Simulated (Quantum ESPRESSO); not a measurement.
# HfO2 (Fm-3m): zone-centre phonons

Aim: the zone-centre modes of HfO2 (Fm-3m).

Calculated with Quantum ESPRESSO 7.5; DFT LDA, scalar-relativistic, plane waves, PseudoDojo norm-conserving pseudopotentials.

## 1. The starting structure

It takes space group Fm-3m (No. 225, cubic). The conventional cell has a = 5.115 Å, b = 5.115 Å, c = 5.115 Å, α = 90.00°, β = 90.00°, γ = 90.00°. Nearest to Hf lie 8 O at 2.21 Å. Nearest to O lie 4 Hf at 2.21 Å. Farther neighbours and most contacts between anions are not listed.

## 2. A probe with smearing

Before anything dear is run, a loose run with smearing shows whether this is a metal and how far the cell is from rest.

File probe.in:

```
 &control
    calculation='scf',
    prefix='x',
    outdir='./tmp',
    pseudo_dir='./pseudo',
    tprnfor=.true.,
    tstress=.true.,
    verbosity='high',
 /
 &system
    ibrav=2,
    celldm(1)=9.66594913,
    nat=3,
    ntyp=2,
    ecutwfc=92.0,
    occupations='smearing',
    smearing='gaussian',
    degauss=0.01,
 /
 &electrons
    conv_thr=1.0d-07,
    mixing_beta=0.7,
    electron_maxstep=100,
 /
ATOMIC_SPECIES
 Hf    178.4900  Hf.upf
 O      15.9990  O.upf
ATOMIC_POSITIONS crystal
 Hf     0.000000000   0.000000000   0.000000000
 O      0.750000000   0.750000000   0.750000000
 O      0.250000000   0.250000000   0.250000000
K_POINTS automatic
 6 6 6 0 0 0
```

Command:

```bash
$ OMP_NUM_THREADS=1 mpirun -n 4 pw.x -nk 4 -in probe.in > probe.out
```

The log of the run:

```text
[banners, grids, parts of the stress and lines that vanish by symmetry left out]
Program PWSCF v.7.5
     bravais-lattice index     =            2
     lattice parameter (alat)  =       9.6659  a.u.
[...]
kinetic-energy cutoff     =      92.0000  Ry
     charge density cutoff     =     368.0000  Ry
     scf convergence threshold =      1.0E-07
[...]
Exchange-correlation= SLA  PW   NOGX NOGC
                           (   1   4   0   0   0   0   0)
[...]
48 Sym. Ops., with inversion, found
[...]
(     0          1          0      )
                  (     0          0          1      )
[...]
(  0.0000000  1.0000000  0.0000000 )
                  (  0.0000000  0.0000000  1.0000000 )
[...]
(     1          0         -1      )
                  (     0          0         -1      )
[...]
(     0          1         -1      )
                  (     0          1          0      )
[...]
( -1.0000000  0.0000000  0.0000000 )
                  (  0.0000000  1.0000000  0.0000000 )
[...]
number of k points=    16  Gaussian smearing, width (Ry)=  0.0100
[...]
End of self-consistent calculation
[...]
the Fermi energy is    13.6936 ev
!    total energy              =    -179.40504946 Ry
[...]
convergence has been achieved in  11 iterations
[...]
atom    1 type  1   force =     0.00000000    0.00000000    0.00000000
     atom    2 type  2   force =     0.00000000    0.00000000    0.00000000
     atom    3 type  2   force =     0.00000000    0.00000000    0.00000000
[...]
Total force =     0.000000     Total SCF correction =     0.000000
[...]
total   stress  (Ry/bohr**3)                   (kbar)     P=     -220.39
[...]
XML data file, charge density, pseudopotentials, collected wavefunctions

   JOB DONE.
```

Run time: 6.4 s. Hardware: 4 MPI ranks of Arm Neoverse V1, shared host; 25 s of CPU time.

This step gave:

| Property | Result |
| --- | --- |
| volume per atom | 11.15 Å³ |
| pressure | -22.04 GPa |
| gap on the k-mesh | 3.559 eV |

A gap of 3.6 eV opens on this mesh, so the crystal is taken as an insulator; the start stands at -22 GPa.

## 3. Relaxation

The relaxation runs at a cutoff a fifth above that of the response, since stress converges more slowly with the basis than frequencies do. Forces and stress are brought to rest with tight thresholds.

File relax.in:

```
 &control
    calculation='vc-relax',
    prefix='x',
    outdir='./tmp',
    pseudo_dir='./pseudo',
    tprnfor=.true.,
    tstress=.true.,
    forc_conv_thr=2.0d-05,
    etot_conv_thr=1.0d-07,
    nstep=40,
 /
 &system
    ibrav=2,
    celldm(1)=9.66594913,
    nat=3,
    ntyp=2,
    ecutwfc=110,
    occupations='fixed',
    nbnd=14,
 /
 &electrons
    conv_thr=1.0d-11,
    mixing_beta=0.7,
    electron_maxstep=100,
 /
 &ions
 /
 &cell
    press_conv_thr=0.2,
 /
ATOMIC_SPECIES
 Hf    178.4900  Hf.upf
 O      15.9990  O.upf
ATOMIC_POSITIONS crystal
 Hf     0.000000000   0.000000000   0.000000000
 O      0.750000000   0.750000000   0.750000000
 O      0.250000000   0.250000000   0.250000000
K_POINTS automatic
 8 8 8 0 0 0
```

Command:

```bash
$ OMP_NUM_THREADS=1 mpirun -n 4 pw.x -nk 4 -in relax.in > relax.out
```

The log of the run:

```text
[banners, grids, parts of the stress and lines that vanish by symmetry left out]
[banner, memory and clock lines left out]
Program PWSCF v.7.5

[...]
kinetic-energy cutoff     =     110.0000  Ry
     charge density cutoff     =     440.0000  Ry
     scf convergence threshold =      1.0E-11
[...]
energy convergence thresh.=      1.0E-07
     force convergence thresh. =      2.0E-05
     press convergence thresh. =      2.0E-01
     Exchange-correlation= SLA  PW   NOGX NOGC
                           (   1   4   0   0   0   0   0)
[...]
48 Sym. Ops., with inversion, found
[...]
number of k points=    29
[...]
End of self-consistent calculation
[...]
highest occupied, lowest unoccupied level (ev):    11.5133   15.0736
!    total energy              =    -179.40507603 Ry
[...]
convergence has been achieved in  22 iterations
[...]
atom    1 type  1   force =     0.00000000    0.00000000   -0.00000000
     atom    2 type  2   force =     0.00000000   -0.00000000    0.00000000
     atom    3 type  2   force =     0.00000000    0.00000000   -0.00000000
     Total force =     0.000000     Total SCF correction =     0.000000
[...]
total   stress  (Ry/bohr**3)                   (kbar)     P=     -220.16
[...]
number of bfgs steps    =   0
[...]
CELL_PARAMETERS (alat=  9.66594913)
[...]
ATOMIC_POSITIONS (crystal)
Hf              -0.0000000000       -0.0000000000        0.0000000000
O                0.7500000000        0.7500000000        0.7500000000
O                0.2500000000        0.2500000000        0.2500000000
[...]
New effective cutoffs (rho, wfc):  474.27  118.71
[...]
End of self-consistent calculation
[...]
highest occupied, lowest unoccupied level (ev):    13.4634   17.3201
!    total energy              =    -179.41992451 Ry
[...]
convergence has been achieved in  10 iterations
[...]
atom    1 type  1   force =    -0.00000000   -0.00000000   -0.00000000
     atom    2 type  2   force =    -0.00000000   -0.00000000   -0.00000000
     atom    3 type  2   force =    -0.00000000   -0.00000000    0.00000000
     Total force =     0.000000     Total SCF correction =     0.000000
[...]
total   stress  (Ry/bohr**3)                   (kbar)     P=       71.11
[...]
number of bfgs steps    =   1
[...]
CELL_PARAMETERS (alat=  9.66594913)
[...]
ATOMIC_POSITIONS (crystal)
Hf              -0.0000000000       -0.0000000000        0.0000000000
[...]
New effective cutoffs (rho, wfc):  465.89  116.61
[...]
End of self-consistent calculation
[...]
highest occupied, lowest unoccupied level (ev):    12.9894   16.7772
!    total energy              =    -179.42101348 Ry
[...]
convergence has been achieved in  10 iterations
[...]
atom    1 type  1   force =     0.00000000    0.00000000    0.00000000
     atom    2 type  2   force =    -0.00000000   -0.00000000    0.00000000
     atom    3 type  2   force =     0.00000000    0.00000000    0.00000000
     Total force =     0.000000     Total SCF correction =     0.000000
[...]
total   stress  (Ry/bohr**3)                   (kbar)     P=      -10.51
[...]
number of bfgs steps    =   2
[...]
CELL_PARAMETERS (alat=  9.66594913)
[...]
ATOMIC_POSITIONS (crystal)
[...]
New effective cutoffs (rho, wfc):  466.97  116.88
[...]
End of self-consistent calculation
[...]
highest occupied, lowest unoccupied level (ev):    13.0505   16.8473
!    total energy              =    -179.42104021 Ry
[...]
convergence has been achieved in   8 iterations
[...]
atom    1 type  1   force =     0.00000000    0.00000000   -0.00000000
     atom    2 type  2   force =     0.00000000    0.00000000   -0.00000000
     atom    3 type  2   force =     0.00000000    0.00000000    0.00000000
     Total force =     0.000000     Total SCF correction =     0.000000
[...]
total   stress  (Ry/bohr**3)                   (kbar)     P=       -0.39
[...]
number of bfgs steps    =   3
[...]
CELL_PARAMETERS (alat=  9.66594913)
[...]
ATOMIC_POSITIONS (crystal)
[...]
New effective cutoffs (rho, wfc):  467.02  116.89
[...]
End of self-consistent calculation
[...]
highest occupied, lowest unoccupied level (ev):    13.0529   16.8500
!    total energy              =    -179.42104024 Ry
[...]
convergence has been achieved in   6 iterations
[...]
atom    1 type  1   force =    -0.00000000   -0.00000000    0.00000000
     atom    2 type  2   force =     0.00000000   -0.00000000   -0.00000000
     atom    3 type  2   force =    -0.00000000    0.00000000    0.00000000
     Total force =     0.000000     Total SCF correction =     0.000000
[...]
total   stress  (Ry/bohr**3)                   (kbar)     P=        0.00
[...]
bfgs converged in   5 scf cycles and   4 bfgs steps
[...]
End of BFGS Geometry Optimization
     Final enthalpy           =    -179.4210402441 Ry
     File ./tmp/x.bfgs deleted, as requested
[...]
CELL_PARAMETERS (alat=  9.66594913)
[...]
ATOMIC_POSITIONS (crystal)
[...]
O                0.7500000000        0.7500000000        0.7500000000
O                0.2500000000        0.2500000000        0.2500000000
[...]
Final scf calculation at the relaxed structure.
[...]
kinetic-energy cutoff     =     110.0000  Ry
     charge density cutoff     =     440.0000  Ry
     scf convergence threshold =      1.0E-13
[...]
press convergence thresh. =      2.0E-01
     Exchange-correlation= SLA  PW   NOGX NOGC
                           (   1   4   0   0   0   0   0)
[...]
48 Sym. Ops., with inversion, found
[...]
number of k points=    29
[...]
End of self-consistent calculation
[...]
highest occupied, lowest unoccupied level (ev):    13.0529   16.8500
!    total energy              =    -179.42103545 Ry
[...]
convergence has been achieved in  17 iterations
[...]
atom    1 type  1   force =     0.00000000   -0.00000000   -0.00000000
     atom    2 type  2   force =     0.00000000    0.00000000   -0.00000000
     atom    3 type  2   force =    -0.00000000   -0.00000000    0.00000000
     Total force =     0.000000     Total SCF correction =     0.000000
[...]
total   stress  (Ry/bohr**3)                   (kbar)     P=        0.02
[...]
XML data file, charge density, pseudopotentials, collected wavefunctions
```

Elapsed: 77 s, on 4 MPI ranks.

The steps of the relaxation:

```tsv
step	energy less that of the first step (eV)	largest force (eV/Å)	pressure (GPa)	volume (Å³)
1	0.0000	0.0000	-22.02	33.46
2	-0.2020	0.0000	7.11	29.84
3	-0.2168	0.0000	-1.05	30.65
4	-0.2172	0.0000	-0.04	30.54
5	-0.2172	0.0000	0.00	30.54
6	-0.2171	0.0000	0.00	30.54
```

```tsv
conventional cell, symmetrised	before	after	change
a (Å)	5.115	4.962	-3.0 %
b (Å)	5.115	4.962	-3.0 %
c (Å)	5.115	4.962	-3.0 %
volume (Å³/atom)	11.15	10.18	-8.7 %
```

The relaxed structure:

```xyz
3
Lattice="-2.4809 0.0000 2.4809 0.0000 2.4809 2.4809 -2.4809 2.4809 0.0000" Properties=species:S:1:pos:R:3 pbc="T T T"
Hf    0.0000    0.0000    0.0000
O    -3.7213    3.7213    3.7213
O    -1.2404    1.2404    1.2404
```

The last row of the table of steps is pw.x's closing run on a basis chosen anew for the final cell, so its energy can jump.

Read from the output:

```
volume per atom   : 10.18 Å³
pressure          : 0.002 GPa
gap on the k-mesh : 3.797 eV
```

The volume changes by -8.7 % from the cell with which this run began.

## 4. Self-consistent run for the response

Perturbation theory inherits every error of the wavefunctions, so the threshold is set near the limit of the arithmetic. With a gap, occupations are fixed, which also allows the response to an electric field.

File scf.in:

```
 &control
    calculation='scf',
    prefix='x',
    outdir='./tmp',
    pseudo_dir='./pseudo',
    tprnfor=.true.,
    tstress=.true.,
 /
 &system
    ibrav=2,
    celldm(1)=9.37628227,
    nat=3,
    ntyp=2,
    ecutwfc=92.0,
    occupations='fixed',
    nbnd=14,
 /
 &electrons
    conv_thr=1.0d-12,
    mixing_beta=0.7,
    electron_maxstep=100,
 /
ATOMIC_SPECIES
 Hf    178.4900  Hf.upf
 O      15.9990  O.upf
ATOMIC_POSITIONS crystal
 Hf     0.000000000   0.000000000   0.000000000
 O      0.750000000   0.750000000   0.750000000
 O      0.250000000   0.250000000   0.250000000
K_POINTS automatic
 8 8 8 0 0 0
```

Command:

```bash
$ OMP_NUM_THREADS=1 mpirun -n 4 pw.x -nk 4 -in scf.in > scf.out
```

The log of the run:

```text
[banners, grids, parts of the stress and lines that vanish by symmetry left out]
[banner, memory and clock lines left out]
Program PWSCF v.7.5

[...]
kinetic-energy cutoff     =      92.0000  Ry
     charge density cutoff     =     368.0000  Ry
     scf convergence threshold =      1.0E-12
[...]
Exchange-correlation= SLA  PW   NOGX NOGC
                           (   1   4   0   0   0   0   0)
[...]
48 Sym. Ops., with inversion, found
[...]
number of k points=    29
[...]
End of self-consistent calculation
[...]
highest occupied, lowest unoccupied level (ev):    13.0529   16.8501
!    total energy              =    -179.42100938 Ry
[...]
convergence has been achieved in  20 iterations
[...]
atom    1 type  1   force =     0.00000000    0.00000000    0.00000000
     atom    2 type  2   force =     0.00000000    0.00000000    0.00000000
     atom    3 type  2   force =    -0.00000000   -0.00000000   -0.00000000
     Total force =     0.000000     Total SCF correction =     0.000000
[...]
total   stress  (Ry/bohr**3)                   (kbar)     P=       -0.02
[...]
XML data file, charge density, pseudopotentials, collected wavefunctions
```

Run time: 19 s. Hardware: 4 MPI ranks; 75 s of CPU time.

This step gave:

| Item | Value |
| --- | --- |
| pressure | -0.002 GPa |

The cell stands at -0.002 GPa, close enough for phonons.

[end of part 1 of 4]

[Host names and launcher messages were left out of these logs when they were recorded.]

[Logs are printed without paths, hosts, clocks, repeated set-up lines and the standing remarks that a program may print on its own settings, such as how far it seeks lower states.]

[Hosts, paths, dates, database ids (printed as entryN), source tags and the programs' standing remarks are cut or masked in the printed files.]
